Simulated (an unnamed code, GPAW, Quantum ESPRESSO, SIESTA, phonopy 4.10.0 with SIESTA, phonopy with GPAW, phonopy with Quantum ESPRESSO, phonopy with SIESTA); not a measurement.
# Te2Mo (P-3m1): frozen phonons in the unit cell, part 2 of 2

Is this structure of Te2Mo (P-3m1) stable at the zone centre, and do the programs agree?

Quantum ESPRESSO 7.5; DFT LDA, scalar-relativistic, plane waves, JTH PAW pseudopotentials (first level; the others are named where they enter).

So far, highest optical zone-centre mode (no LO-TO term) (cm⁻¹): step 5 (force constants by phonopy, Quantum ESPRESSO LDA (own cell)) 256; step 8 (from forces to phonons, GPAW LDA (own cell)) 255.

### 11. Forces on displaced atoms, SIESTA LDA SZP (own cell)

Contents of forces.py:

```python
import os
import numpy as np
from ase.io import read, write
from ase.units import Rydberg
from ase.calculators.siesta import Siesta
from ase.calculators.siesta.parameters import Species
from glob import glob

def calculator(label):
    return Siesta(label='siesta', directory=label, command='mpirun -n 2 siesta < PREFIX.fdf > PREFIX.out', xc='PW92', basis_set='SZP',
                  energy_shift=0.02 * Rydberg, mesh_cutoff=800 * Rydberg, spin='non-polarized', pseudo_path=os.path.abspath('pseudo'), symlink_pseudos=True,
                  species=[Species(symbol=e, basis_set='SZP', pseudopotential=e + '.psml') for e in ['Mo', 'Te']],
                  fdf_arguments={'kgrid.MonkhorstPack': ['12 0 0 0.0', '0 12 0 0.0', '0 0 1 0.0'], 'SCF.DM.Tolerance': 1e-6, 'MaxSCFIterations': 200, 'SCF.MustConverge': True,
                                 'ElectronicTemperature': '0.1 eV', 'SCF.Mixer.Weight': 0.2, 'SCF.Mixer.History': 8, 'Diag.ParallelOverK': True,
                                 'Grid.CellSampling': ['0.5 0.5 0.0', '0.5 0.0 0.5', '0.0 0.5 0.5']})

forces = []
for name in sorted(glob('POSCAR-*')):
    atoms = read(name, format='vasp')
    atoms.calc = calculator(name.replace('POSCAR', 'disp'))
    forces.append(atoms.get_forces())
    print(name, 'energy', round(atoms.get_potential_energy(), 6), 'eV  largest force', round(float(abs(forces[-1]).max()), 5), 'eV/A', flush=True)
np.save('forces.npy', np.array(forces))
```

Contents of POSCAR:

```
Mo Te
 1.0000000000000000
     3.3282038847727082    0.0000000000000000    0.0000000000000000
    -1.6641019173863540    2.8823091276209789    0.0000000000000000
     0.0000000000000000    0.0000000000000000   20.0000000000000000
 Mo  Te 
   1   2
Direct
  0.0000000000000000  0.0000000000000000  0.5000000000000000
  0.3333333333333333  0.6666666666666666  0.5967371000000000
  0.6666666666666666  0.3333333333333333  0.4032629000000000
```

Contents of displace.py:

```python
import phonopy
from phonopy.interface.calculator import read_crystal_structure, write_supercells_with_displacements

cell, info = read_crystal_structure('POSCAR', interface_mode='vasp')
ph = phonopy.Phonopy(cell, supercell_matrix=[1, 1, 1], primitive_matrix='P')
ph.generate_displacements(distance=0.02)
write_supercells_with_displacements('vasp', ph.supercell, ph.supercells_with_displacements)
ph.save('phonopy_disp.yaml')
print(len(ph.supercells_with_displacements), 'displaced supercells of', len(ph.supercell), 'atoms')
```

Launch:

```sh
> python displace.py
> python forces.py
```

Worked out from the results:

| Quantity | Value |
| --- | --- |
| net force left over, by displaced cell | 3.10e-4, 0.00426, 0.00291 eV/Å |

The largest force components lie between 0.20 and 0.36 eV/Å.

### 12. From forces to phonons, SIESTA LDA SZP (own cell)

Contents of phonons.py:

```python
import numpy as np
import phonopy

ph = phonopy.load('phonopy_disp.yaml', produce_fc=False, is_nac=False)
f = np.load('forces.npy')
ph.forces = f - f.mean(axis=1, keepdims=True)
ph.produce_force_constants()
ph.symmetrize_force_constants()
ph.run_qpoints([[0, 0, 0]])
print('THz', np.round(ph.qpoints.frequencies[0], 3))
ph.set_irreps([0, 0, 0], degeneracy_tolerance=0.05)
ph.show_irreps()
```

Launch:

```sh
> python phonons.py
```

Numbers from this step:

| Item | Value |
| --- | --- |
| highest optical zone-centre mode (no LO-TO term) | 266.9 cm⁻¹ |
| lowest optical zone-centre mode | 108.9 cm⁻¹ |

No LO-TO term; unit eigenvectors of the mass-weighted matrix. Modes at Γ, with each element's share of the kinetic energy:

| mode | frequency (cm⁻¹) | Mo % | Te % |
| --- | --- | --- | --- |
| 1 | 0.0 | 27 | 73 |
| 2 | 0.0 | 27 | 73 |
| 3 | 0.0 | 27 | 73 |
| 4 | 108.9 | 0 | 100 |
| 5 | 108.9 | 0 | 100 |
| 6 | 162.5 | 0 | 100 |
| 7 | 190.6 | 73 | 27 |
| 8 | 190.6 | 73 | 27 |
| 9 | 266.9 | 73 | 27 |

The highest optical mode goes from 256 cm⁻¹ in the first level to 267 cm⁻¹, in a cell 5.6 % smaller, which alone would push it that way.

### 13. Side by side: Quantum ESPRESSO LDA JTH PAW 40 (own cell) and SIESTA LDA SZP (own cell)

Modes are paired by rank here, not by symmetry.

Worked out from the results:

| Item | Value |
| --- | --- |
| root-mean-square difference | 6.86 cm⁻¹ |
| largest difference | 11.17 cm⁻¹ |

Mode numbers are those of the first run; the acoustic modes at Γ are left out. Frequencies side by side, by row:

| q (reciprocal lattice) | mode | Quantum ESPRESSO LDA JTH PAW 40 (own cell) (cm⁻¹) | SIESTA LDA SZP (own cell) (cm⁻¹) |
| --- | --- | --- | --- |
| 0 0 0 | 4 | 114.2 | 108.9 |
| 0 0 0 | 5 | 114.2 | 108.9 |
| 0 0 0 | 6 | 164.5 | 162.5 |
| 0 0 0 | 7 | 183.6 | 190.6 |
| 0 0 0 | 8 | 183.6 | 190.6 |
| 0 0 0 | 9 | 255.8 | 266.9 |

The largest difference on the solved modes is 11.2 cm⁻¹, 4.4 % of the first level's highest frequency, between 256 and 267 cm⁻¹ as paired by rank.

### 14. The ladder

Results are set side by side.

Optical modes at the zone centre, no LO-TO term. Levels:

| level | volume (Å³/atom) | highest (cm⁻¹) | median (cm⁻¹) | lowest optical (cm⁻¹) | imaginary modes |
| --- | --- | --- | --- | --- | --- |
| Quantum ESPRESSO LDA JTH PAW 40 (own cell) | 67.75 | 255.8 | 174 | 114.2 | 0 |
| GPAW LDA 500 (own cell) | 66.66 | 255.3 | 174.8 | 114.4 | 0 |
| SIESTA LDA SZP (own cell) | 63.95 | 266.9 | 176.5 | 108.9 | 0 |

The highest mode spans 255.3 to 266.9 cm⁻¹ over the rows.

### 15. Summary of results

* space group after relaxation: P-3m1
* highest and lowest optical mode, Quantum ESPRESSO LDA JTH PAW 40 (own cell): 256 and 114 cm⁻¹
* highest and lowest optical mode, GPAW LDA 500 (own cell): 255 and 114 cm⁻¹
* highest and lowest optical mode, SIESTA LDA SZP (own cell): 267 and 109 cm⁻¹
* highest optical zone-centre mode (no LO-TO term) (first level): 255.8 cm⁻¹

**Reading.** With Quantum ESPRESSO LDA the optical modes of Te2Mo at the zone centre run from 114 to 256 cm⁻¹, so it is stable at Γ. Each in its own relaxed cell, GPAW LDA 500 misses Quantum ESPRESSO LDA JTH PAW 40 by 0.24 %, and SIESTA LDA SZP, the farthest, misses it by 2.7 % of its highest frequency (root mean square). GPAW LDA 500 (own cell) and SIESTA LDA SZP (own cell) stand 2.8 % apart by the same measure. The cell of SIESTA LDA SZP differs by 5.6 % in volume, so its closeness in frequency holds a cancellation. Where modes are paired by rank, a crossing of modes can hide larger changes than these shares show. No row of the table has an imaginary mode at the zone centre; other wavevectors were not solved. These are harmonic frequencies at zero temperature: anharmonic shifts and linewidths and thermal expansion are left out. Spin-orbit coupling is left out, which can matter for the heavy elements here. The sheet is repeated along c with vacuum between and no cut of the Coulomb interaction. The unnamed code's run uses PAW files made for PBE under another functional. The sheet was typed on a prototype. The electrons are smeared by 0.1 eV in the forces, which acts like an electron temperature; in a metal or semimetal, modes can move by several per cent with it and with the k mesh.

[Host names and launcher messages were left out of these logs when they were recorded.]

[Logs are printed without paths, hosts, clocks, repeated set-up lines and the standing remarks that a program may print on its own settings, such as how far it seeks lower states.]

[Hosts, paths, dates, database ids (printed as entryN), source tags and the programs' standing remarks are cut or masked in the printed files.]
